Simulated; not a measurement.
Computed results, one entry a study.

```xyz
6
Lattice="3.218 0.000 0.000 -1.609 2.787 0.000 0.000 0.000 49.801" Properties=species:S:1:pos:R:3 subject="The 2H-WSSe bilayer (2H stacking) under a gate" method="plane-wave DFT, PBE-D3(BJ), built-in PAW (and 2 further levels or steps)" program="unnamed code" settings_of_one_run="cutoff 420 eV, 54×54×1 k-mesh, Fermi-Dirac occupations, smearing width 0.02585 eV, 2 layers, stack 2H-WSSe bilayer (2H stacking), gates one, above, added electrons 0, distance from the layer to a gate 5 Å" cost="13 runs, 70 min in all on 4 threads of Arm Neoverse V2, shared host (the runs of this entry)" notes="The program’s warnings: xc potential rough in thin density." gap_with_uncharged_gates="1.01 eV" gate_voltage_at_6x1e13_holes_per_cm2="-4.96 V" gate_voltage_at_11x1e13_electrons_per_cm2="+8.84 V" total_capacitance_near_9x1e13_electrons_per_cm2="2.28 µF/cm²"
Se    0.000    1.858   20.150
W     0.000    0.000   21.869
S     0.000    1.858   23.410
Se    0.000    0.000   26.390
W     0.000    1.858   28.108
S     0.000    0.000   29.651
```

[Logs are printed without paths, hosts, clocks, repeated set-up lines and the standing remarks that a program may print on its own settings, such as how far it seeks lower states.]

[Hosts, paths, dates, database ids (printed as entryN), source tags and the programs' standing remarks are cut or masked in the printed files.]

[Maps of the electrostatic potential energy from the program leave out the sawtooth potential of an applied field or a dipole correction, so their vacuum need not be flat; planar profiles and work functions include it.]
